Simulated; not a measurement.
# Simulated STM of Pd(100)-(3x1)-Ag surface alloy, part 3 of 3

What would an STM show on Pd(100)-(3x1)-Ag surface alloy at several biases?

Plane-wave DFT, PBE, built-in PAW (the session's first sound run).

So far, work function, upper face (eV): step 2 (relaxation) 4.91; step 3 (band densities for the images) 4.92.

## Step 4: Another functional: hamiltonian.xc = "r2scan"

This step: plane-wave DFT, r2SCAN, built-in PAW; Tersoff-Hamann images, but for the change named below.

The geometry is kept and the functional is r2SCAN; other changes against the main runs: but for the change named below files and cutoff 420 → 500.

input.yaml reads:

```yaml
crystal:
  lattice:
    - [8.2519361364, 0.0, 0.0]
    - [0.0, 2.7506453788, 0.0]
    - [0.0, 0.0, 23.231]
  atoms:
    - { symbol: Pd, position: [0.1666666667, 0.5, 0.3658904051] }
    - { symbol: Pd, position: [0.5000000017, 0.5, 0.3658904051] }
    - { symbol: Pd, position: [0.8333333317, 0.5, 0.3658904051] }
    - { symbol: Pd, position: [1.7e-09, 0.0, 0.4496147389] }
    - { symbol: Pd, position: [0.3333333317, 0.0, 0.4496147389] }
    - { symbol: Pd, position: [0.6666666667, 0.0, 0.4496147389] }
    - { symbol: Pd, position: [0.1666666667, 0.5, 0.5349787876] }
    - { symbol: Pd, position: [0.501715367, 0.5, 0.5367769376] }
    - { symbol: Pd, position: [0.8316179663, 0.5, 0.5367769376] }
    - { symbol: Pd, position: [0.0036762715, 0.0, 0.6208226326] }
    - { symbol: Pd, position: [0.3296570619, 0.0, 0.6208226326] }
    - { symbol: Ag, position: [0.6666666667, 0.0, 0.628640411] }
kpoints:
  mp_grid: { grid: [8, 22, 1] }
hamiltonian:
  xc: r2scan
scf:
  occupations: { method: fermi_dirac, width: 0.05 }
  convergence: { dr2_threshold: 1.0e-09 }
  n_extra_bands: 25
efield:
  axis: 3
  dipole_correction: true
  ramp_position: 0.97
  ramp_width: 0.06
output:
  band_densities: [{ e_range: [-0.7, 0] }, { e_range: [0, 0.7] }]
  write_potential: true
  write_density: true
  volumetric_format: npy
```

Run with:

```console
> dft run input.yaml --threads 8 --pin off --max-ram 12288MiB --backend cpu --events-out ev --progress --plain --runs-dir out
```

Numbers of over 12 decimals in the logs are rounded to 6 here.

The program printed:

```text
[...]
Crystal: 12 atoms, lattice volume = 527.301 Å³
Basis set: ecut = 500 eV, 13237 PW (Γ), exchange–correlation on 256×96×720 points (64 copies of the dense FFT grid, shifted against one another)
Bands: 134, of which v1, the nominal top of the filled ones, is band 109 counted from 1 (108 counted from 0)
Symmetry: 4 space group operations
[...]
k-points: 60 of 176
[...]
SCF iter   1: F=—  HF=-84442.540459 eV  |F-HF|=—  |Δ(HF+E_count)|=         —  Δρ=1.34e-2  dr2=1.23e0  dr2_τ=1.14e-1  ethr=1.77e-3  p=0.022 e·Å  D=7.66e-3 V/Å  ΔV_dip=-0.18 eV  dr2_dipole=3.60e-2  V_vac-E_F(+/−)=5.06/5.24 eV  ⟨swp⟩=7.7  Hψ=35828  notcnv=0  defer=336
[...]
SCF iter  22: F=-84442.614841 eV  HF=-84442.614841 eV  |F-HF|=1.75e-10  |Δ(HF+E_count)|=  1.46e-10  Δρ=7.28e-8  dr2=7.44e-11  dr2_τ=1.92e-12  ethr=1.00e-12  p=0.026 e·Å  D=9.02e-3 V/Å  ΔV_dip=-0.21 eV  dr2_dipole=9.16e-15  V_vac-E_F(+/−)=4.90/5.11 eV  ⟨swp⟩=5.3  Hψ=20248  notcnv=0
SCF 1 converged in 22 iterations: F = -84442.614841 eV  dr2 = 7.44e-11
[...]
SCF converged after 22 iterations
an eigenvalue changed by more than its tolerance at an iteration that met the thresholds in force, so the SCF went on 2 times, its first undamped step at iteration 18: the last check found none over its tolerance
Free energy (F): -84442.614841 eV
[...]
Internal energy: -84442.416245 eV  (E = F + TS)
E sigma→0 (E₀):  -84442.515543 eV
Entropy (-TS):   -0.198596 eV (-16.550 meV/atom)
Fermi energy:    3.263094 eV
Dipole field:    D = 0.009018 V/Å  (p = 0.026279 e·Å, saw-weighted, corrected)
Work function:   Φ+ = 4.8982 eV   Φ− = 5.1077 eV
[...]
--- Band table (eV; the first three rows and the last of 60) ---
  k-point 0: bands = [... 105 lower, 2.8773, 2.9184, 3.0216, 3.1010, 3.1440, 3.1771, 3.2201, 3.2495, ... 21 higher]
  k-point 1: bands = [... 105 lower, 2.8940, 2.9002, 3.0336, 3.0866, 3.1268, 3.1950, 3.2026, 3.2866, ... 21 higher]
  k-point 2: bands = [... 105 lower, 2.9087, 2.9244, 3.0173, 3.0749, 3.0956, 3.1442, 3.2024, 3.3549, ... 21 higher]
  k-point 59: bands = [... 105 lower, 3.6508, 3.7049, 3.9549, 6.1405, 6.2718, 6.3949, 6.4045, 6.6536, ... 21 higher]
--- Band densities, each state counted as filled ---
  window                                       electrons  max residual (eV)  cut levels
  e_range: [-0.7, 0]                           18.636364             1.1e-6           0
  e_range: [0, 0.7]                             6.034091             4.4e-4           0
```

It took 8.4 min on 8 threads of Arm Neoverse N1, shared host; peak memory 8.1 GiB; 67 min of CPU time.

This step gave:

| Quantity | Value |
| --- | --- |
| energy at zero smearing | -84442.5155 eV |
| work function, upper face | 4.898 eV |
| work function, lower face | 5.108 eV |
| dipole along the normal | 0.02628 e·Å |
| decay constant at -0.7 V | 1.256 Å⁻¹ |
| decay constant at +0.7 V | 1.160 Å⁻¹ |
| step between the vacuum levels | -0.2095 eV |

Tip height over the top atom over a1 and a2. Constant current at the density 5.117e-04 e/Å^3, sample bias -0.7 V.

Values in Å, 12 rows by 16 columns, each cell a mean:
```
2.61 2.57 2.51 2.51 2.57 2.61 2.59 2.53 2.48 2.49 2.51 2.50 2.48 2.50 2.57 2.61
2.60 2.56 2.49 2.50 2.56 2.60 2.58 2.52 2.46 2.47 2.49 2.48 2.46 2.49 2.55 2.60
2.58 2.53 2.47 2.47 2.54 2.58 2.55 2.49 2.44 2.45 2.47 2.46 2.44 2.47 2.53 2.57
2.55 2.50 2.44 2.44 2.51 2.55 2.53 2.47 2.41 2.43 2.45 2.44 2.42 2.44 2.50 2.55
2.52 2.48 2.41 2.42 2.48 2.52 2.50 2.44 2.39 2.41 2.43 2.42 2.39 2.41 2.48 2.52
2.51 2.46 2.40 2.40 2.47 2.51 2.49 2.43 2.38 2.39 2.42 2.41 2.38 2.40 2.47 2.51
2.51 2.47 2.40 2.41 2.47 2.52 2.49 2.43 2.38 2.40 2.42 2.41 2.39 2.41 2.47 2.51
2.53 2.49 2.42 2.43 2.49 2.54 2.51 2.45 2.40 2.42 2.44 2.43 2.40 2.43 2.49 2.53
2.56 2.52 2.45 2.46 2.52 2.56 2.54 2.48 2.43 2.44 2.46 2.45 2.43 2.45 2.52 2.56
2.59 2.54 2.48 2.49 2.55 2.59 2.57 2.51 2.45 2.46 2.48 2.47 2.45 2.48 2.54 2.59
2.61 2.56 2.50 2.51 2.57 2.61 2.59 2.53 2.47 2.48 2.50 2.49 2.47 2.50 2.56 2.61
2.62 2.57 2.51 2.52 2.58 2.62 2.59 2.53 2.48 2.49 2.51 2.50 2.48 2.51 2.57 2.62
```
Columns: a1 from 0 to 0.984; rows upwards: a2 from 0 to 0.958.

Tip height over the top atom over a1 and a2. Constant current at the density 5.350e-04 e/Å^3, sample bias +0.7 V.

Ten even steps from '0' (2.40 Å) to '9' (2.61 Å):
```
6532235665567999865566
6532235565567999865556
5432234555557899865555
5432234555456899764455
5431124554456898754445
4321123444446788754444
4321123443345788643344
3310013333335777643334
3210012333235677643233
3210012332234677542233
3210012332234676532223
3210012332234676532223
3210012332234676532223
3210012332234677542233
3210012333235677643233
3310013333335777643334
4321123443345788643344
4321123444446788754444
5431124554456898754445
5432234555456899764455
5432234555557899865555
6532235565567999865556
6532235665567999865566
6532235665567999865566
```
Columns: a1 from 0 to 0.984; rows upwards: a2 from 0 to 0.958.

The work function comes to 4.90 eV, -0.03 eV from the first level.

## Step 5: Another functional: hamiltonian.xc = "lda"

This step: plane-wave DFT, LDA, built-in PAW; Tersoff-Hamann images, but for the change named below.

The geometry is kept and the functional is LDA; other changes against the main runs: but for the change named below files.

input.yaml: that of step 4 with these lines changed.

```diff
@@ -21,3 +21,3 @@
 hamiltonian:
-  xc: r2scan
+  xc: lda
 scf:
```

The program printed:

```text
[...]
Crystal: 12 atoms, lattice volume = 527.301 Å³
Basis set: ecut = 420 eV, 10347 PW (Γ)
Bands: 134, of which v1, the nominal top of the filled ones, is band 109 counted from 1 (108 counted from 0)
Symmetry: 4 space group operations
[...]
k-points: 60 of 176
[...]
SCF iter   1: F=—  HF=-82742.757679 eV  |F-HF|=—  |Δ(HF+E_count)|=         —  Δρ=1.27e-2  dr2=2.73e0  ethr=1.77e-3  p=0.022 e·Å  D=7.66e-3 V/Å  ΔV_dip=-0.18 eV  dr2_dipole=1.78e-1  V_vac-E_F(+/−)=4.90/5.08 eV  ⟨swp⟩=8.2  Hψ=36372  notcnv=0  defer=301
[...]
SCF iter  16: F=-82742.568202 eV  HF=-82742.568202 eV  |F-HF|=1.11e-9  |Δ(HF+E_count)|=   1.75e-9  Δρ=2.41e-7  dr2=4.98e-10  ethr=1.00e-12  p=0.023 e·Å  D=7.98e-3 V/Å  ΔV_dip=-0.19 eV  dr2_dipole=2.44e-12  V_vac-E_F(+/−)=5.35/5.53 eV  ⟨swp⟩=14.4  Hψ=38090  notcnv=0
SCF 1 converged in 16 iterations: F = -82742.568202 eV  dr2 = 4.98e-10
[...]
SCF converged after 16 iterations
Free energy (F): -82742.568202 eV
[...]
Internal energy: -82742.348937 eV  (E = F + TS)
E sigma→0 (E₀):  -82742.458569 eV
Entropy (-TS):   -0.219265 eV (-18.272 meV/atom)
Fermi energy:    2.923255 eV
Dipole field:    D = 0.007979 V/Å  (p = 0.023251 e·Å, saw-weighted, corrected)
Work function:   Φ+ = 5.3485 eV   Φ− = 5.5339 eV
[...]
--- Band table (eV; the first three rows and the last of 60) ---
  k-point 0: bands = [... 105 lower, 2.5592, 2.6409, 2.6609, 2.7951, 2.8544, 2.8612, 2.9270, 2.9555, ... 21 higher]
  k-point 1: bands = [... 105 lower, 2.5476, 2.6152, 2.6778, 2.7605, 2.8309, 2.8669, 2.9101, 2.9609, ... 21 higher]
  k-point 2: bands = [... 105 lower, 2.5750, 2.5912, 2.6651, 2.7135, 2.7971, 2.8092, 2.8823, 3.0291, ... 21 higher]
  k-point 59: bands = [... 105 lower, 3.2895, 3.3440, 3.5729, 5.5211, 5.6617, 5.7535, 5.7554, 5.9866, ... 21 higher]
--- Band densities, each state counted as filled ---
  window                                       electrons  max residual (eV)  cut levels
  e_range: [-0.7, 0]                           19.840909             3.7e-6           0
  e_range: [0, 0.7]                             6.193182             2.6e-4           0
```

It took 3 min on 8 threads; peak memory 5.8 GiB; 24 min of CPU time.

This step gave:

- energy at zero smearing: -82742.4586 eV
- work function, upper face: 5.349 eV
- work function, lower face: 5.534 eV
- dipole along the normal: 0.02325 e·Å
- decay constant at -0.7 V: 1.286 Å⁻¹
- decay constant at +0.7 V: 1.210 Å⁻¹
- step between the vacuum levels: -0.1853 eV

Tip height over the top atom over a1 and a2. Constant current at the density 5.800e-04 e/Å^3, sample bias -0.7 V.

Values in Å, 12 rows by 16 columns, each cell a mean:
```
2.61 2.56 2.50 2.51 2.57 2.61 2.59 2.53 2.48 2.49 2.52 2.51 2.48 2.48 2.54 2.60
2.60 2.55 2.49 2.49 2.56 2.60 2.58 2.52 2.46 2.47 2.50 2.50 2.47 2.47 2.52 2.58
2.57 2.52 2.46 2.47 2.53 2.57 2.56 2.49 2.44 2.45 2.48 2.48 2.45 2.45 2.50 2.56
2.54 2.49 2.43 2.43 2.50 2.54 2.53 2.46 2.41 2.43 2.46 2.45 2.42 2.42 2.47 2.53
2.52 2.47 2.40 2.41 2.48 2.52 2.50 2.44 2.39 2.40 2.44 2.43 2.40 2.40 2.45 2.51
2.51 2.45 2.39 2.40 2.46 2.51 2.49 2.43 2.38 2.39 2.42 2.42 2.39 2.38 2.44 2.50
2.51 2.46 2.39 2.40 2.47 2.51 2.50 2.43 2.38 2.40 2.43 2.43 2.39 2.39 2.44 2.50
2.53 2.48 2.42 2.42 2.49 2.54 2.52 2.45 2.40 2.42 2.45 2.44 2.41 2.41 2.46 2.52
2.56 2.51 2.45 2.45 2.52 2.56 2.54 2.48 2.43 2.44 2.47 2.47 2.44 2.43 2.49 2.55
2.59 2.54 2.48 2.48 2.55 2.59 2.57 2.51 2.46 2.47 2.50 2.49 2.46 2.46 2.52 2.58
2.61 2.56 2.50 2.50 2.57 2.61 2.59 2.53 2.47 2.48 2.51 2.51 2.48 2.48 2.53 2.60
2.62 2.57 2.51 2.51 2.58 2.62 2.60 2.53 2.48 2.49 2.52 2.52 2.49 2.49 2.54 2.60
```
Columns: a1 from 0 to 0.967; rows upwards: a2 from 0 to 0.95.

Tip height over the top atom over a1 and a2. Constant current at the density 4.197e-04 e/Å^3, sample bias +0.7 V.

Values in Å, 12 rows by 16 columns, each cell a mean:
```
2.54 2.51 2.47 2.48 2.51 2.54 2.53 2.51 2.52 2.56 2.59 2.59 2.55 2.51 2.52 2.54
2.53 2.50 2.46 2.47 2.50 2.53 2.52 2.50 2.51 2.54 2.58 2.57 2.54 2.50 2.50 2.53
2.51 2.48 2.45 2.45 2.49 2.51 2.51 2.49 2.49 2.53 2.56 2.56 2.52 2.49 2.49 2.51
2.49 2.46 2.43 2.43 2.47 2.49 2.49 2.46 2.47 2.51 2.54 2.54 2.50 2.46 2.47 2.49
2.48 2.45 2.42 2.42 2.46 2.48 2.47 2.45 2.45 2.49 2.53 2.52 2.49 2.45 2.45 2.47
2.47 2.44 2.41 2.41 2.45 2.47 2.46 2.44 2.44 2.48 2.52 2.52 2.48 2.44 2.44 2.46
2.47 2.45 2.41 2.42 2.45 2.47 2.47 2.44 2.45 2.49 2.52 2.52 2.48 2.44 2.44 2.47
2.49 2.46 2.43 2.43 2.46 2.49 2.48 2.46 2.46 2.50 2.54 2.53 2.50 2.46 2.46 2.48
2.50 2.47 2.44 2.45 2.48 2.50 2.50 2.48 2.48 2.52 2.55 2.55 2.51 2.48 2.48 2.50
2.52 2.49 2.46 2.46 2.50 2.52 2.52 2.50 2.50 2.54 2.57 2.57 2.53 2.50 2.50 2.52
2.54 2.51 2.47 2.48 2.51 2.54 2.53 2.51 2.51 2.55 2.58 2.58 2.55 2.51 2.51 2.53
2.54 2.51 2.48 2.48 2.52 2.54 2.54 2.52 2.52 2.56 2.59 2.59 2.55 2.52 2.52 2.54
```
Columns: a1 from 0 to 0.967; rows upwards: a2 from 0 to 0.95.

The work function comes to 5.35 eV, +0.42 eV from the first level.

## Step 6: A changed input

This step: plane-wave DFT, PBE, built-in PAW; Tersoff-Hamann images.

A run with a changed input: it repeats the earlier run that gave the images with kpoints.mp_grid.grid from [8, 22, 1] to [2, 6, 1]; its output block differs too.

input.yaml: that of step 5 with these lines changed.

```diff
@@ -19,5 +19,5 @@
 kpoints:
-  mp_grid: { grid: [8, 22, 1] }
+  mp_grid: { grid: [2, 6, 1] }
 hamiltonian:
-  xc: lda
+  xc: pbe
 scf:
```

The program printed:

```text
[...]
Crystal: 12 atoms, lattice volume = 527.301 Å³
Basis set: ecut = 420 eV, 10347 PW (Γ)
Bands: 134, of which v1, the nominal top of the filled ones, is band 109 counted from 1 (108 counted from 0)
Symmetry: 4 space group operations
[...]
k-points: 8 of 12
[...]
SCF iter   1: F=—  HF=-84288.002852 eV  |F-HF|=—  |Δ(HF+E_count)|=         —  Δρ=9.07e-3  dr2=1.26e0  ethr=1.77e-3  p=0.022 e·Å  D=7.66e-3 V/Å  ΔV_dip=-0.18 eV  dr2_dipole=6.36e-2  V_vac-E_F(+/−)=4.73/4.90 eV  ⟨swp⟩=8.0  Hψ=4721  notcnv=0  defer=52
[...]
SCF iter  17: F=-84287.957781 eV  HF=-84287.957781 eV  |F-HF|=8.73e-11  |Δ(HF+E_count)|=  7.42e-10  Δρ=1.77e-7  dr2=3.77e-10  ethr=1.00e-12  p=0.022 e·Å  D=7.47e-3 V/Å  ΔV_dip=-0.17 eV  dr2_dipole=2.69e-11  V_vac-E_F(+/−)=4.89/5.07 eV  ⟨swp⟩=13.9  Hψ=4134  notcnv=0
SCF 1 converged in 17 iterations: F = -84287.957781 eV  dr2 = 3.77e-10
[...]
SCF converged after 17 iterations
Free energy (F): -84287.957781 eV
[...]
Internal energy: -84287.723524 eV  (E = F + TS)
E sigma→0 (E₀):  -84287.840652 eV
Entropy (-TS):   -0.234258 eV (-19.521 meV/atom)
Fermi energy:    3.336785 eV
Dipole field:    D = 0.007471 V/Å  (p = 0.021770 e·Å, saw-weighted, corrected)
Work function:   Φ+ = 4.8914 eV   Φ− = 5.0650 eV
[...]
--- Band table (eV; the first three rows and the last of 8) ---
  k-point 0: bands = [... 105 lower, 2.9788, 3.0654, 3.1123, 3.2218, 3.2813, 3.2898, 3.3459, 3.3771, ... 21 higher]
  k-point 1: bands = [... 105 lower, 2.9732, 3.0010, 3.0812, 3.2156, 3.2466, 3.3604, 3.4028, 3.4571, ... 21 higher]
  k-point 2: bands = [... 105 lower, 3.0527, 3.1817, 3.2865, 3.2930, 3.3854, 4.0106, 4.0836, 4.7112, ... 21 higher]
  k-point 7: bands = [... 105 lower, 3.7576, 3.8108, 4.0298, 6.0273, 6.1597, 6.2579, 6.2657, 6.4872, ... 21 higher]
--- Band densities, each state counted as filled ---
  window                                       electrons  max residual (eV)  cut levels
  e_range: [-0.7, 0]                           20.333333             4.3e-6           0
  e_range: [0, 0.7]                             6.666667             2.0e-4           0
```

The job ended after 23 s (8 threads; peak memory 2.3 GiB).

```
                                      quantity  this run  earlier run  difference
                work function, upper face (eV)     4.891        4.925      -0.033
                work function, lower face (eV)     5.065        5.118      -0.053
                 dipole along the normal (e·Å)   0.02177      0.02422     -0.0025
                decay constant at -0.7 V (Å⁻¹)     1.304        1.227       0.078
corrugation at -0.7 V, setpoint from 2.5 Å (Å)    0.3639       0.2615        0.10
                decay constant at +0.7 V (Å⁻¹)     1.158        1.148       0.010
corrugation at +0.7 V, setpoint from 2.5 Å (Å)    0.3090       0.2225       0.087
```

What moves beyond 0.01 in its unit (for the dipole 0.5 % and 5e-5 e·Å, for corrugations under 0.1 Å a tenth of their size): dipole along the normal (-0.00245 e·Å), corrugation at -0.7 V, setpoint from 2.5 Å (+0.102 Å), corrugation at +0.7 V, setpoint from 2.5 Å (+0.0866 Å), decay constant at -0.7 V (+0.0777 Å⁻¹) and work function, lower face (-0.0526 eV), among others.

The change shows in the results, which are not taken further.

## Step 7: Results

| Item | Value |
| --- | --- |
| work function | 4.92 eV |
| filled states, sample bias -0.2 V, setpoint the mean density at 2.5 Å | corrugation 0.31 Å, highest over Ag |
| filled states, sample bias -0.2 V, setpoint the mean density at 4 Å | corrugation 0.18 Å, highest over Ag |
| filled states, sample bias -0.7 V, setpoint the mean density at 2.5 Å | corrugation 0.26 Å, highest over Pd |
| filled states, sample bias -0.7 V, setpoint the mean density at 4 Å | corrugation 0.076 Å, highest over Pd |
| filled states, sample bias -1.5 V, setpoint the mean density at 2.5 Å | corrugation 0.21 Å, highest over Pd |
| filled states, sample bias -1.5 V, setpoint the mean density at 4 Å | corrugation 0.094 Å, highest over Ag |
| empty states, sample bias +0.2 V, setpoint the mean density at 2.5 Å | corrugation 0.19 Å, highest over Pd |
| empty states, sample bias +0.2 V, setpoint the mean density at 4 Å | corrugation 0.049 Å, highest over Pd |
| empty states, sample bias +0.7 V, setpoint the mean density at 2.5 Å | corrugation 0.22 Å, highest over Ag |
| empty states, sample bias +0.7 V, setpoint the mean density at 4 Å | corrugation 0.077 Å, highest over Ag |
| empty states, sample bias +1.5 V, setpoint the mean density at 2.5 Å | corrugation 0.34 Å, highest over Ag |
| empty states, sample bias +1.5 V, setpoint the mean density at 4 Å | corrugation 0.20 Å, highest over Ag |

**Reading.** The bright spots lie over Ag or, by bias and height, over Pd in the filled states and over Pd or, by bias and height, over Ag in the empty states, with corrugations from 0.049 to 0.34 Å. Between 3 and 5 Å the density falls as exp(−2κz) with κ from 1.05 to 1.25 Å⁻¹, so the current drops by a factor of 8.1 to 12 per ångström. The Tersoff-Hamann model takes an s-wave tip and leaves out forces between tip and sample. Images nearer than 3 Å are at the edge of what it can describe. The in-plane cell was held at the value typed in, not relaxed. Spin-orbit coupling is left out, which matters for the bands of elements this heavy.

[Logs are printed without paths, hosts, clocks, repeated set-up lines and the standing remarks that a program may print on its own settings, such as how far it seeks lower states.]

[Hosts, paths, dates, database ids (printed as entryN), source tags and the programs' standing remarks are cut or masked in the printed files.]
